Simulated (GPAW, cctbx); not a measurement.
# What do these deviations say about the bonding?

Ca4Mg2SnW, Amm2 (no. 38), a = 5.2220 Å, b = 7.1268 Å, c = 11.6219 Å, α = 90.00°, β = 90.00°, γ = 90.00°.

| atom | mult. | x | y | z |
| --- | --- | --- | --- | --- |
| W1 | 2 | 1/2 | 1/2 | 0.8248 |
| Sn1 | 2 | 1/2 | 1/2 | 0.3356 |
| Ca1 | 4 | 0 | 0.7420 | 0.9011 |
| Ca2 | 4 | 1/2 | 0.7536 | 0.0938 |
| Mg1 | 2 | 0 | 1/2 | 0.6810 |
| Mg2 | 2 | 0 | 1/2 | 0.1673 |

The cell comes from substitution in a known structure type and wasn't matched to any measured phase.

Absolute values of the static structure factors of the conventional cell from DFT (PBE, GPAW) against free spherical atoms, in electrons:

| hkl | d (Å) | free atoms | crystal |
| --- | --- | --- | --- |
| 011 | 6.075 | 52.57 | 52.95 |
| 002 | 5.811 | 193.36 | 193.99 |
| 100 | 5.222 | 191.00 | 191.70 |
| 111 | 3.960 | 43.45 | 43.38 |
| 102 | 3.884 | 136.29 | 135.96 |
| 020 | 3.563 | 132.37 | 132.25 |
| 013 | 3.404 | 51.98 | 51.80 |
| 022 | 3.038 | 234.37 | 234.43 |
| 120 | 2.943 | 176.51 | 176.61 |
| 004 | 2.905 | 249.88 | 249.70 |

**Question.** Which way does charge move, and which reflections show it best?

Project each element's phase sum on the total phase. At low angle |F| should rise if density moves to atoms that scatter in phase and fall if it moves to atoms that scatter against it.

| hkl | W in phase | Sn in phase | Ca in phase | Mg in phase | change (e) | (%) |
| --- | --- | --- | --- | --- | --- | --- |
| 011 | +2.0 | -2.0 | +0.2 | +0.1 | +0.37 | +0.7 |
| 002 | +2.0 | +2.0 | -1.4 | -1.5 | +0.64 | +0.3 |
| 100 | +2.0 | +2.0 | 0.0 | -4.0 | +0.70 | +0.4 |
| 111 | +1.9 | -1.9 | -0.1 | -0.1 | -0.07 | -0.2 |
| 102 | +2.0 | +1.9 | -5.5 | +0.7 | -0.32 | -0.2 |
| 020 | +2.0 | +2.0 | -8.0 | +4.0 | -0.12 | -0.1 |
| 013 | +1.9 | -1.7 | -0.1 | +0.3 | -0.17 | -0.3 |
| 022 | +1.9 | +1.9 | +2.1 | -0.3 | +0.06 | 0.0 |

Low-angle reflections that set elements apart and change by more than 0.05 e: 011, 002, 100, 111, 102, 020, 013 and 022. The real-space density gives Voronoi charges W -0.13, Sn -0.17, Ca +0.03, Mg +0.09 e. The signs that these charges predict hold for 002, 100, 111, 013 and 022 and fail for 011, 102 and 020, so the simple rule can't give the direction here. The reflections see the density near the nuclei and the atoms' change of size and shape; Voronoi cells count what crosses the midplanes.

Wall times of the underlying runs (Ca4Mg2SnW), on shared hosts:

| program | run | level | atoms | k-mesh | cutoff | hardware | wall time |
| --- | --- | --- | --- | --- | --- | --- | --- |
| GPAW | relaxation | PBE | 8 | 4×3×3 | 570 eV | 4 MPI ranks of Arm Neoverse V1 | 19 min |
| GPAW | SCF and density | PBE | 8 | 5×4×4 | 450 eV | 4 MPI ranks of Arm Neoverse V1 | 62 s |
| cctbx | structure factors | – | – | – | – | 1 thread of Arm Neoverse V1 | 0.37 s |

Each time is that of one step. Some steps read the files of earlier runs, which need not all be listed here.
